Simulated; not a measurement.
# Residual resistivity of an alloy: Au(111) with 4 layers of random Au-Nb, 2x2, part 2 of 2

Aim: the residual resistivity of a random alloy, from Au(111) with 4 layers of random Au-Nb, 2x2 and longer regions.

unnamed code; plane-wave DFT, PBE, PAW files; ballistic transport by layer matching (Landauer), zero bias; PAW set soft_1.

So far. Step 3 (With 8 alloy layers): Over the solved energies the transmission per spin lies between 1.00 and 1.06, out of 3.21 channels of the lead on average (up to 3.21).

### Step 4. With 12 alloy layers

In 12 layers a share of 0.75 of the sites is given to Nb at random. A fresh draw is used; the growth of the resistance with length is what counts.

System of this step: Au(111) with 12 layers of random Au-Nb, 2x2. The cell holds 72 atoms: 36 Au and 36 Nb. Cell: a = 5.768 Å, b = 5.768 Å, c = 42.382 Å, α = 90.0°, β = 90.0°, γ = 120.0°. It derives from Au. Regions: lead, 24 atoms (24 Au); scattering region, 48 atoms (36 Nb and 12 Au). The structure is stacked along c, and the current runs across the ab planes.

input.yaml reads:

```yaml
crystal:
  lattice:
    - [5.7675164607, 0.0, 0.0]
    - [-2.8837582304, 4.9948157718, 0.0]
    - [0.0, 0.0, 42.3824172358]
  atoms:
    - { symbol: Au, position: [0.0, 0.0, 0.0277777778] }
    - { symbol: Au, position: [0.0, 0.5, 0.0277777778] }
    - { symbol: Au, position: [0.5, 0.0, 0.0277777778] }
    - { symbol: Au, position: [0.5, 0.5, 0.0277777778] }
    - { symbol: Au, position: [0.1666666667, 0.3333333333, 0.0833333333] }
    - { symbol: Au, position: [0.1666666667, 0.8333333333, 0.0833333333] }
    - { symbol: Au, position: [0.6666666667, 0.3333333333, 0.0833333333] }
    - { symbol: Au, position: [0.6666666667, 0.8333333333, 0.0833333333] }
    - { symbol: Au, position: [0.3333333333, 0.1666666667, 0.1388888889] }
    - { symbol: Au, position: [0.3333333333, 0.6666666667, 0.1388888889] }
    - { symbol: Au, position: [0.8333333333, 0.1666666667, 0.1388888889] }
    - { symbol: Au, position: [0.8333333333, 0.6666666667, 0.1388888889] }
    - { symbol: Nb, position: [0.0, 0.0, 0.1944444444] }
    - { symbol: Nb, position: [0.0, 0.5, 0.1944444444] }
    - { symbol: Nb, position: [0.5, 0.0, 0.1944444444] }
    - { symbol: Nb, position: [0.5, 0.5, 0.1944444444] }
    - { symbol: Nb, position: [0.1666666667, 0.3333333333, 0.25] }
    - { symbol: Nb, position: [0.1666666667, 0.8333333333, 0.25] }
    - { symbol: Au, position: [0.6666666667, 0.3333333333, 0.25] }
    - { symbol: Nb, position: [0.6666666667, 0.8333333333, 0.25] }
    - { symbol: Nb, position: [0.3333333333, 0.1666666667, 0.3055555556] }
    - { symbol: Nb, position: [0.3333333333, 0.6666666667, 0.3055555556] }
    - { symbol: Nb, position: [0.8333333333, 0.1666666667, 0.3055555556] }
    - { symbol: Nb, position: [0.8333333333, 0.6666666667, 0.3055555556] }
    - { symbol: Nb, position: [0.0, 0.0, 0.3611111111] }
    - { symbol: Au, position: [0.0, 0.5, 0.3611111111] }
    - { symbol: Nb, position: [0.5, 0.0, 0.3611111111] }
    - { symbol: Nb, position: [0.5, 0.5, 0.3611111111] }
    - { symbol: Nb, position: [0.1666666667, 0.3333333333, 0.4166666667] }
    - { symbol: Nb, position: [0.1666666667, 0.8333333333, 0.4166666667] }
    - { symbol: Nb, position: [0.6666666667, 0.3333333333, 0.4166666667] }
    - { symbol: Nb, position: [0.6666666667, 0.8333333333, 0.4166666667] }
    - { symbol: Nb, position: [0.3333333333, 0.1666666667, 0.4722222222] }
    - { symbol: Nb, position: [0.3333333333, 0.6666666667, 0.4722222222] }
    - { symbol: Nb, position: [0.8333333333, 0.1666666667, 0.4722222222] }
    - { symbol: Au, position: [0.8333333333, 0.6666666667, 0.4722222222] }
    - { symbol: Au, position: [0.0, 0.0, 0.5277777778] }
    - { symbol: Nb, position: [0.0, 0.5, 0.5277777778] }
    - { symbol: Au, position: [0.5, 0.0, 0.5277777778] }
    - { symbol: Au, position: [0.5, 0.5, 0.5277777778] }
    - { symbol: Nb, position: [0.1666666667, 0.3333333333, 0.5833333333] }
    - { symbol: Nb, position: [0.1666666667, 0.8333333333, 0.5833333333] }
    - { symbol: Nb, position: [0.6666666667, 0.3333333333, 0.5833333333] }
    - { symbol: Nb, position: [0.6666666667, 0.8333333333, 0.5833333333] }
    - { symbol: Nb, position: [0.3333333333, 0.1666666667, 0.6388888889] }
    - { symbol: Nb, position: [0.3333333333, 0.6666666667, 0.6388888889] }
    - { symbol: Nb, position: [0.8333333333, 0.1666666667, 0.6388888889] }
    - { symbol: Nb, position: [0.8333333333, 0.6666666667, 0.6388888889] }
    - { symbol: Au, position: [0.0, 0.0, 0.6944444444] }
    - { symbol: Au, position: [0.0, 0.5, 0.6944444444] }
    - { symbol: Nb, position: [0.5, 0.0, 0.6944444444] }
    - { symbol: Au, position: [0.5, 0.5, 0.6944444444] }
    - { symbol: Nb, position: [0.1666666667, 0.3333333333, 0.75] }
    - { symbol: Au, position: [0.1666666667, 0.8333333333, 0.75] }
    - { symbol: Nb, position: [0.6666666667, 0.3333333333, 0.75] }
    - { symbol: Nb, position: [0.6666666667, 0.8333333333, 0.75] }
    - { symbol: Au, position: [0.3333333333, 0.1666666667, 0.8055555556] }
    - { symbol: Nb, position: [0.3333333333, 0.6666666667, 0.8055555556] }
    - { symbol: Au, position: [0.8333333333, 0.1666666667, 0.8055555556] }
    - { symbol: Nb, position: [0.8333333333, 0.6666666667, 0.8055555556] }
    - { symbol: Au, position: [0.0, 0.0, 0.8611111111] }
    - { symbol: Au, position: [0.0, 0.5, 0.8611111111] }
    - { symbol: Au, position: [0.5, 0.0, 0.8611111111] }
    - { symbol: Au, position: [0.5, 0.5, 0.8611111111] }
    - { symbol: Au, position: [0.1666666667, 0.3333333333, 0.9166666667] }
    - { symbol: Au, position: [0.1666666667, 0.8333333333, 0.9166666667] }
    - { symbol: Au, position: [0.6666666667, 0.3333333333, 0.9166666667] }
    - { symbol: Au, position: [0.6666666667, 0.8333333333, 0.9166666667] }
    - { symbol: Au, position: [0.3333333333, 0.1666666667, 0.9722222222] }
    - { symbol: Au, position: [0.3333333333, 0.6666666667, 0.9722222222] }
    - { symbol: Au, position: [0.8333333333, 0.1666666667, 0.9722222222] }
    - { symbol: Au, position: [0.8333333333, 0.6666666667, 0.9722222222] }
kpoints:
  mp_grid: { grid: [5, 5, 1] }
hamiltonian:
  xc: pbe
  pseudopotentials: { kind: paw, paw: { folder: soft_1 } }
scf:
  occupations: { method: fermi_dirac, width: 0.1 }
output:
  transmission:
    leads: [[0, 4]]
    kmesh: [10, 10]
    e_range: [-0.05, 0.05]
    de: 0.05
  write_potential: true
  write_density: true
  volumetric_format: npy
```

The run is started by

```sh
$ dft run input.yaml --threads 4 --pin off --max-ram 15360MiB --backend cpu --events-out ev --progress --plain --runs-dir out
```

Numbers of over 12 decimals in the logs are rounded to 6 here.

Output:

```text
[...]
Crystal: 72 atoms, lattice volume = 1220.939 Å³
Basis set: ecut = 420 eV, 23937 PW (Γ)
Bands: 692, of which v1, the nominal top of the filled ones, is band 576 counted from 1 (575 counted from 0)
Symmetry: 1 space group operations
[...]
k-points: 13 of 25 (time reversal used)
[...]
SCF iter   1: F=—  HF=-637861.857046 eV  |F-HF|=—  |Δ(HF+E_count)|=         —  Δρ=4.16e-1  dr2=7.68e4  ethr=3.10e-3  ⟨swp⟩=5.0  Hψ=31246  notcnv=0  defer=53
[...]
SCF iter  14: F=-637320.407045 eV  HF=-637320.407045 eV  |F-HF|=1.28e-8  |Δ(HF+E_count)|=   4.42e-9  Δρ=2.68e-7  dr2=1.31e-8  ethr=8.68e-12  ⟨swp⟩=9.6  Hψ=30244  notcnv=0
SCF 1 converged in 14 iterations: F = -637320.407045 eV  dr2 = 1.31e-8
[...]
transmission: 338 of 3380 steps passed
transmission: 676 of 3380 steps passed
[...]
transmission: 3380 of 3380 steps passed
SCF converged after 14 iterations
Free energy (F): -637320.407045 eV
[...]
Internal energy: -637318.330277 eV  (E = F + TS)
E sigma→0 (E₀):  -637319.368661 eV
Entropy (-TS):   -2.076768 eV (-28.844 meV/atom)
Fermi energy:    20.210118 eV
[...]
--- Band table (eV; the first three rows and the last of 13) ---
  k-point 0: bands = [... 572 lower, 20.4326, 20.4666, 20.5024, 20.5200, 20.5390, 20.5644, 20.6200, 20.6249, ... 112 higher]
  k-point 1: bands = [... 572 lower, 20.2605, 20.2702, 20.3045, 20.3207, 20.3604, 20.4028, 20.4217, 20.4447, ... 112 higher]
  k-point 2: bands = [... 572 lower, 20.0078, 20.0326, 20.0624, 20.0805, 20.1177, 20.1367, 20.1670, 20.1888, ... 112 higher]
  k-point 12: bands = [... 572 lower, 20.1056, 20.1457, 20.1696, 20.2308, 20.2663, 20.2700, 20.3114, 20.3509, ... 112 higher]
--- Transmission ---
  basis      : 253 plane waves across, 65 finite elements along
  points     : 52, standing for a mesh of 10 x 10
[...]
channels       : 3.210000e0 a spin
[...]
junction   : crystal 0 to crystal 0, 0.70 to 40.73 Å
    transmission   : 8.163682e-1 a spin
[...]
```

Elapsed: 25 min, on 4 threads of Arm Neoverse V2, shared host; peak memory 8.5 GiB; 1.6 h of CPU time.

This step gave:

```yaml
free_energy: -637320.4070 eV
energy_at_zero_smearing: -637319.3687 eV
fermi_energy: 20.21 eV
transmission_per_spin_nearest_the_fermi_level: 0.8164
step_of_the_lead_s_potential: 7.8 meV
```

Per spin. The transmission, zone mean by energy, zero at the Fermi level:

```tsv
energy (eV)	transmission, zone mean
-0.0500	0.846
0.0000	0.816
0.0500	0.789
```

Over the solved energies the transmission per spin lies between 0.789 and 0.846, out of 3.21 channels of the lead on average (up to 3.21).

### Step 5. Resistance against length

This step: plane-wave DFT, PBE, PAW files; ballistic transport by layer matching (Landauer), zero bias; residual resistivity from the slope of the area resistance, atoms on the host's lattice; PAW set soft_1.

Numbers from this step:

```yaml
resistivity: 59.05 µΩ cm
intercept: 1.590 fΩ m²
scatter_about_the_fit: 0.1893 fΩ m²
```

Resistance, by row:

```tsv
run	length (Å)	T	channels N	RA (fΩ m²)
n4	9.418	1.081	3.21	2.28
n8	18.84	1.035	3.21	2.435
n12	28.25	0.817	3.21	3.393
```

Table of area resistance by length of the alloy:

```tsv
length of the alloy (Å)	area resistance (fΩ m²)
9.42	2.28
18.84	2.44
28.25	3.39
```

The area resistance goes from 2.3 to 3.4 fΩ m² between 9.4 and 28.3 Å, a slope of 59 µΩ cm.

By hand from the end points: (3.393 − 2.280) fΩ m² / (28.25 − 9.42) Å = 59 µΩ cm, since 1 fΩ m² per Å is 1000 µΩ cm.

### Step 6. Summary of results

```
resistivity from the slope  : 59.1 µΩ cm
area resistance over 9.42 Å : 2.28 fΩ m²
area resistance over 18.8 Å : 2.44 fΩ m²
area resistance over 28.3 Å : 3.39 fΩ m²
```

What this shows: The slope gives 59 µΩ cm. The points scatter by 0.19 fΩ m² about the line, with one random draw a length in a 2x2 cell, so the slope is a rough value. Read with a model of isotropic scattering on a spherical Fermi surface and the lead's 0.86×10¹⁵ S/m², this slope means a mean free path near 15 Å (a rough figure, since the alloy's own channel count differs); over these lengths the model's slope is within 3 % of its bulk resistivity. The atoms sit on the host's lattice, so scattering by size misfit is left out. With 75 % of Nb, whose own structure is another, this is a hypothetical phase. Spin-orbit coupling is left out, which matters for Au.

[Logs are printed without paths, hosts, clocks, repeated set-up lines and the standing remarks that a program may print on its own settings, such as how far it seeks lower states.]

[Hosts, paths, dates, database ids (printed as entryN), source tags and the programs' standing remarks are cut or masked in the printed files.]
